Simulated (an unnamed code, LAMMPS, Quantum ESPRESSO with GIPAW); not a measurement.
# Si3Al6Na6F6O15: from melt to NMR spectrum, part 2 of 3

LAMMPS, the unnamed code and Quantum ESPRESSO with GIPAW; PBEsol.

So far: Making the glass; Relaxing the model.

### Step 3. Field gradients

Nuclei with spin above ½ feel the field gradient, which sets the width and offset of their lines. It is a ground-state property, so one SCF run gives it.

This step: DFT, PBEsol, plane waves, PAW, scalar-relativistic, field gradients; PAW set soft_1, on the relaxed atoms.

The input, input.yaml:

```yaml
crystal:
  lattice:
    - [7.87782, -0.19398695, 0.04596214]
    - [-0.19398695, 7.77118367, -0.23399776]
    - [0.04596214, -0.23399776, 7.93102607]
  atoms:
    - { symbol: Si, position: [0.43880558, 0.85992578, 0.92118185] }
    - { symbol: Si, position: [0.32433291, 0.24367768, 0.3523965] }
[... 28 atom lines left out ...]
    - { symbol: O, position: [0.78573189, 0.46893434, 0.88341762] }
    - { symbol: O, position: [-0.00259112, 0.56654442, 0.12481473] }
    - { symbol: O, position: [0.5978733, 0.95560555, 0.01932976] }
    - { symbol: O, position: [-0.01303884, 0.93014719, 0.04864191] }
    - { symbol: O, position: [0.65760853, 0.5150653, 0.19056611] }
    - { symbol: O, position: [0.09947307, 0.22414535, 0.84887782] }
  symmetry: { detect: false }
kpoints:
  mp_grid: { grid: [2, 2, 2] }
scf:
  occupations: { method: fixed }
hamiltonian:
  xc: pbesol
  pseudopotentials:
    kind: paw
    frozen_core: stored
    paw: { folder: soft_1 }
    xc_functional: pbe
output:
  forces: true
  stress: true
  efg: { quadrupole_moments_barn: { Al: 0.1466, Na: 0.104, O: -0.02558 } }
  write_density: true
  write_potential: true
  elf: true
  volumetric_format: npy
```

Launch:

```sh
dft run input.yaml --threads 4 --pin off --max-ram 14336MiB --backend cpu --events-out ev --progress --plain --runs-dir out
```

Log:

```text
[... set-up, SCF cycles and energies left out ...]
--- PAW observables at the nuclei: V_zz in 10²¹ V/m², potentials from the cell's mean, atoms counted from 1 ---
  atom   1  Si V_zz =    +4.349098   η = 0.1144   by run symmetry: not_imposed
            electrostatic potential = -1354.114801 V   contact ρ = none
  atom   2  Si V_zz =    +1.010600   η = 0.7771   by run symmetry: not_imposed
            electrostatic potential = -1354.708214 V   contact ρ = none
  atom   3  Si V_zz =    +2.769526   η = 0.3174   by run symmetry: not_imposed
            electrostatic potential = -1354.508036 V   contact ρ = none
  atom   4  Al V_zz =    -2.955009   η = 0.9665   by run symmetry: not_imposed   C_q = -10.4748 MHz
            electrostatic potential = -1226.362324 V   contact ρ = none
  atom   5  Al V_zz =    -1.873114   η = 0.9764   by run symmetry: not_imposed   C_q = -6.6398 MHz
            electrostatic potential = -1226.351101 V   contact ρ = none
  atom   6  Al V_zz =    -2.625191   η = 0.8767   by run symmetry: not_imposed   C_q = -9.3057 MHz
            electrostatic potential = -1226.047858 V   contact ρ = none
  atom   7  Al V_zz =    +2.658683   η = 0.8375   by run symmetry: not_imposed   C_q = +9.4244 MHz
            electrostatic potential = -1225.957352 V   contact ρ = none
  atom   8  Al V_zz =    -1.648897   η = 0.8110   by run symmetry: not_imposed   C_q = -5.8450 MHz
            electrostatic potential = -1225.786260 V   contact ρ = none
  atom   9  Al V_zz =    +2.002964   η = 0.6833   by run symmetry: not_imposed   C_q = +7.1001 MHz
            electrostatic potential = -1224.736789 V   contact ρ = none
  atom  10  Na V_zz =    +0.914368   η = 0.4886   by run symmetry: not_imposed   C_q = +2.2994 MHz
            electrostatic potential = -976.476881 V   contact ρ = none
  atom  11  Na V_zz =    -0.464554   η = 0.7508   by run symmetry: not_imposed   C_q = -1.1682 MHz
            electrostatic potential = -976.366424 V   contact ρ = none
  atom  12  Na V_zz =    -1.732975   η = 0.5007   by run symmetry: not_imposed   C_q = -4.3579 MHz
            electrostatic potential = -976.437385 V   contact ρ = none
  atom  13  Na V_zz =    -1.340797   η = 0.1985   by run symmetry: not_imposed   C_q = -3.3717 MHz
            electrostatic potential = -976.285505 V   contact ρ = none
  atom  14  Na V_zz =    +1.740153   η = 0.1422   by run symmetry: not_imposed   C_q = +4.3760 MHz
            electrostatic potential = -976.680751 V   contact ρ = none
  atom  15  Na V_zz =    -0.874269   η = 0.8763   by run symmetry: not_imposed   C_q = -2.1985 MHz
            electrostatic potential = -976.471814 V   contact ρ = none
  atom  16  F  V_zz =   +10.069443   η = 0.1593   by run symmetry: not_imposed
            electrostatic potential = -733.479814 V   contact ρ = none
  atom  17  F  V_zz =    +7.565204   η = 0.1019   by run symmetry: not_imposed
            electrostatic potential = -734.296294 V   contact ρ = none
  atom  18  F  V_zz =    +6.784891   η = 0.3142   by run symmetry: not_imposed
            electrostatic potential = -734.566524 V   contact ρ = none
  atom  19  F  V_zz =    +2.731905   η = 0.7913   by run symmetry: not_imposed
            electrostatic potential = -736.059295 V   contact ρ = none
  atom  20  F  V_zz =    +6.513416   η = 0.2732   by run symmetry: not_imposed
            electrostatic potential = -734.470903 V   contact ρ = none
  atom  21  F  V_zz =    +6.675816   η = 0.2077   by run symmetry: not_imposed
            electrostatic potential = -734.440140 V   contact ρ = none
  atom  22  O  V_zz =    -7.237834   η = 0.5956   by run symmetry: not_imposed   C_q = +4.4768 MHz
            electrostatic potential = -617.262802 V   contact ρ = none
  atom  23  O  V_zz =    +6.465387   η = 0.2938   by run symmetry: not_imposed   C_q = -3.9990 MHz
            electrostatic potential = -618.315050 V   contact ρ = none
  atom  24  O  V_zz =    +4.994949   η = 0.4837   by run symmetry: not_imposed   C_q = -3.0895 MHz
            electrostatic potential = -618.622996 V   contact ρ = none
  atom  25  O  V_zz =    +3.540257   η = 0.9863   by run symmetry: not_imposed   C_q = -2.1897 MHz
[...]
atom  26  O  V_zz =    +3.071378   η = 0.8638   by run symmetry: not_imposed   C_q = -1.8997 MHz
[...]
atom  27  O  V_zz =    +7.408051   η = 0.1618   by run symmetry: not_imposed   C_q = -4.5820 MHz
[...]
atom  28  O  V_zz =    +7.076946   η = 0.4124   by run symmetry: not_imposed   C_q = -4.3772 MHz
[...]
atom  29  O  V_zz =    +6.441175   η = 0.5244   by run symmetry: not_imposed   C_q = -3.9840 MHz
            electrostatic potential = -618.176782 V   contact ρ = none
  atom  30  O  V_zz =    +7.517429   η = 0.2269   by run symmetry: not_imposed   C_q = -4.6497 MHz
            electrostatic potential = -618.403619 V   contact ρ = none
  atom  31  O  V_zz =    +6.008860   η = 0.4321   by run symmetry: not_imposed   C_q = -3.7166 MHz
            electrostatic potential = -618.543947 V   contact ρ = none
  atom  32  O  V_zz =    +7.425107   η = 0.3266   by run symmetry: not_imposed   C_q = -4.5926 MHz
            electrostatic potential = -618.466423 V   contact ρ = none
  atom  33  O  V_zz =    +7.756710   η = 0.2152   by run symmetry: not_imposed   C_q = -4.7977 MHz
            electrostatic potential = -618.203017 V   contact ρ = none
  atom  34  O  V_zz =    +3.948735   η = 0.6727   by run symmetry: not_imposed   C_q = -2.4424 MHz
            electrostatic potential = -619.208991 V   contact ρ = none
  atom  35  O  V_zz =    +6.231190   η = 0.3394   by run symmetry: not_imposed   C_q = -3.8541 MHz
            electrostatic potential = -618.507723 V   contact ρ = none
  atom  36  O  V_zz =    +3.273357   η = 0.8489   by run symmetry: not_imposed   C_q = -2.0246 MHz
            electrostatic potential = -619.168910 V   contact ρ = none
--- Band table (eV; the first three rows and the last of 8) ---
[...]
```

It took 21 s on 4 threads of Arm Neoverse V1, shared host; peak memory 1.7 GiB.

The largest coupling is 10.5 MHz, on Al4 (Al[4]).

### Step 4. The SCF step for GIPAW

The magnetic response is built on the occupied wave functions of its own program, converged tightly since errors pass straight into the currents. One k-point at (¼, ¼, ¼) stands for the zone, which converges faster than Γ at the same cost.

A patched development version of Quantum ESPRESSO. The PAW files were made with ld1.x from the pslibrary 1.0.0 recipes, with GIPAW reconstruction switched on.

The input, scf.in:

```
&control
  calculation = 'scf'
  prefix = 'x'
  outdir = './tmp/'
  pseudo_dir = './'
/
&system
  ibrav = 0
  nat = 36
  ntyp = 5
  ecutwfc = 70
  ecutrho = 420
  nbnd = 108
  nosym = .true.
/
&electrons
  conv_thr = 1.0d-09
  mixing_beta = 0.7
  electron_maxstep = 100
/
ATOMIC_SPECIES
  Si 28.085 Si.pbesol-n-kjpaw_psl.1.0.0-gipaw.UPF
  Al 26.982 Al.pbesol-n-kjpaw_psl.1.0.0-gipaw.UPF
  Na 22.990 Na.pbesol-spn-kjpaw_psl.1.0.0-gipaw.UPF
  F 18.998 F.pbesol-n-kjpaw_psl.1.0.0-gipaw.UPF
  O 15.999 O.pbesol-n-kjpaw_psl.1.0.0-gipaw.UPF
CELL_PARAMETERS angstrom
  7.87782000 -0.19398695 0.04596214
  -0.19398695 7.77118367 -0.23399776
  0.04596214 -0.23399776 7.93102607
ATOMIC_POSITIONS crystal
  Si 0.43880558 0.85992578 0.92118185
  Si 0.32433291 0.24367768 0.35239650
  Si 0.82207025 0.45705080 0.08280445
  Al 0.65526003 0.35069204 0.73509922
  Al 0.28645642 0.17582928 0.74389655
  Al 0.58500147 0.52249920 0.39989409
  Al 0.04320205 0.14824730 0.04476757
  Al 0.10146441 0.77182171 0.13153139
  Al 0.67990316 0.08717183 0.18657989
  Na 0.56250720 1.00134226 0.53594844
  Na -0.00683721 0.97385665 0.52907794
  Na 0.27598274 0.70744363 0.55110835
  Na 0.99351346 0.44212812 0.66817181
  Na 0.82091437 0.77814884 0.85318590
  Na 0.36406815 0.46414491 0.05043152
  F 0.53088879 0.70732512 0.80691687
  F 0.78459775 0.99284532 0.34336936
  F 0.74114538 0.14563160 0.70708437
  F 0.02265226 0.72740035 0.66390858
  F 0.14917461 0.82285634 0.33990424
  F 0.54889768 0.73600222 0.45768596
  O 0.84170745 0.24524114 0.11661533
  O 0.24268249 0.16207315 0.52292687
  O 0.36648110 0.45117028 0.39094736
  O 0.71094629 0.43848262 0.54597726
  O 0.44706283 0.32682833 0.79911749
  O 0.20067236 0.21656811 0.19125283
  O 0.30284048 0.75466504 0.03354094
  O 0.35930933 -0.03333807 0.77444934
  O 0.50842640 0.16170223 0.30721077
  O 0.78573189 0.46893434 0.88341762
  O -0.00259112 0.56654442 0.12481473
  O 0.59787330 0.95560555 0.01932976
  O -0.01303884 0.93014719 0.04864191
  O 0.65760853 0.51506530 0.19056611
  O 0.09947307 0.22414535 0.84887782
K_POINTS crystal
  1
  0.25 0.25 0.25 1
```

Launch:

```sh
mpirun -np 4 pw.x -in scf.in > scf.out
```

Log:

```text
bravais-lattice index     =            0
     lattice parameter (alat)  =      14.8917  a.u.
     unit-cell volume          =    3271.5606 (a.u.)^3
     number of atoms/cell      =           36
     number of atomic types    =            5
     number of electrons       =       216.00
     number of Kohn-Sham states=          108
     kinetic-energy cutoff     =      70.0000  Ry
     charge density cutoff     =     420.0000  Ry
     scf convergence threshold =      1.0E-09
     mixing beta               =       0.7000
     number of iterations used =            8  plain     mixing
     Exchange-correlation= SLA-PW-PSX-PSC
                           (   1   4  10   8   0   0   0)
[...]
Si                4.00    28.08500     Si( 1.00)
     Al                3.00    26.98200     Al( 1.00)
     Na                9.00    22.99000     Na( 1.00)
     F                 7.00    18.99800     F ( 1.00)
     O                 6.00    15.99900     O ( 1.00)

     No symmetry found
[...]
number of k points=     1
[...]
Dense  grid:   475495 G-vectors     FFT dimensions: ( 100,  96, 100)

     Smooth grid:   258775 G-vectors     FFT dimensions: (  80,  80,  80)

     Initial potential from superposition of free atoms

     starting charge     215.9467, renormalised to     216.0000
     Starting wfcs are  150 randomized atomic wfcs

     Self-consistent Calculation

     iteration #  1     ecut=    70.00 Ry     beta= 0.70
     Davidson diagonalization with overlap
     ethr =  1.00E-02,  avg # of iterations =  2.0

     total energy              =   -1987.69984150 Ry
     estimated scf accuracy    <       9.06605134 Ry

     iteration #  2     ecut=    70.00 Ry     beta= 0.70
     Davidson diagonalization with overlap
     ethr =  4.20E-03,  avg # of iterations =  7.0

     total energy              =   -1991.80430426 Ry
     estimated scf accuracy    <       6.51608984 Ry

     iteration #  3     ecut=    70.00 Ry     beta= 0.70
     Davidson diagonalization with overlap
     ethr =  3.02E-03,  avg # of iterations =  2.0

     total energy              =   -1991.94737179 Ry
     estimated scf accuracy    <       1.43866018 Ry

     iteration #  4     ecut=    70.00 Ry     beta= 0.70
     Davidson diagonalization with overlap
     ethr =  6.66E-04,  avg # of iterations =  7.0

     total energy              =   -1993.11490893 Ry
     estimated scf accuracy    <       0.33904028 Ry

     iteration #  5     ecut=    70.00 Ry     beta= 0.70
     Davidson diagonalization with overlap
     ethr =  1.57E-04,  avg # of iterations =  2.0

     total energy              =   -1993.01917051 Ry
     estimated scf accuracy    <       0.22056603 Ry

     iteration #  6     ecut=    70.00 Ry     beta= 0.70
     Davidson diagonalization with overlap
     ethr =  1.02E-04,  avg # of iterations =  5.0

     total energy              =   -1993.09148830 Ry
     estimated scf accuracy    <       0.02436868 Ry

[...]
total energy              =   -1993.10108195 Ry
[...]
iteration # 23     ecut=    70.00 Ry     beta= 0.70
     Davidson diagonalization with overlap
     ethr =  2.55E-12,  avg # of iterations =  7.0

     total energy              =   -1993.10108196 Ry
     estimated scf accuracy    <          2.0E-09 Ry

     iteration # 24     ecut=    70.00 Ry     beta= 0.70
     Davidson diagonalization with overlap
     ethr =  9.26E-13,  avg # of iterations =  2.0

     total energy              =   -1993.10108196 Ry
     estimated scf accuracy    <          1.4E-09 Ry

     iteration # 25     ecut=    70.00 Ry     beta= 0.70
     Davidson diagonalization with overlap
     ethr =  6.39E-13,  avg # of iterations =  5.0

     End of self-consistent calculation
     [one-electron energies left out]

!    total energy              =   -1993.10108196 Ry
     total all-electron energy =    -10039.614445 Ry
     estimated scf accuracy    <          3.7E-10 Ry

     The total energy is the sum of the following terms:
     one-electron contribution =    -881.91165003 Ry
     hartree contribution      =     555.22116422 Ry
     xc contribution           =    -290.59687994 Ry
     ewald contribution        =    -782.52867220 Ry
     one-center paw contrib.   =    -593.28504400 Ry

     convergence has been achieved in  25 iterations
[...]
JOB DONE.
```

[end of part 2 of 3]

[Banner, clock, file and message-heading lines were taken out of the pw.x and gipaw.x logs.]

[Logs are printed without paths, hosts, clocks, repeated set-up lines and the standing remarks that a program may print on its own settings, such as how far it seeks lower states.]

[Hosts, paths, dates, database ids (printed as entryN), source tags and the programs' standing remarks are cut or masked in the printed files.]

[Where a shifted k mesh is named, it is that of the shielding runs; field gradients and relaxations by the unnamed code can have run on the unshifted mesh.]

[This study's Quantum ESPRESSO runs used a patched development version (8.0dev).]
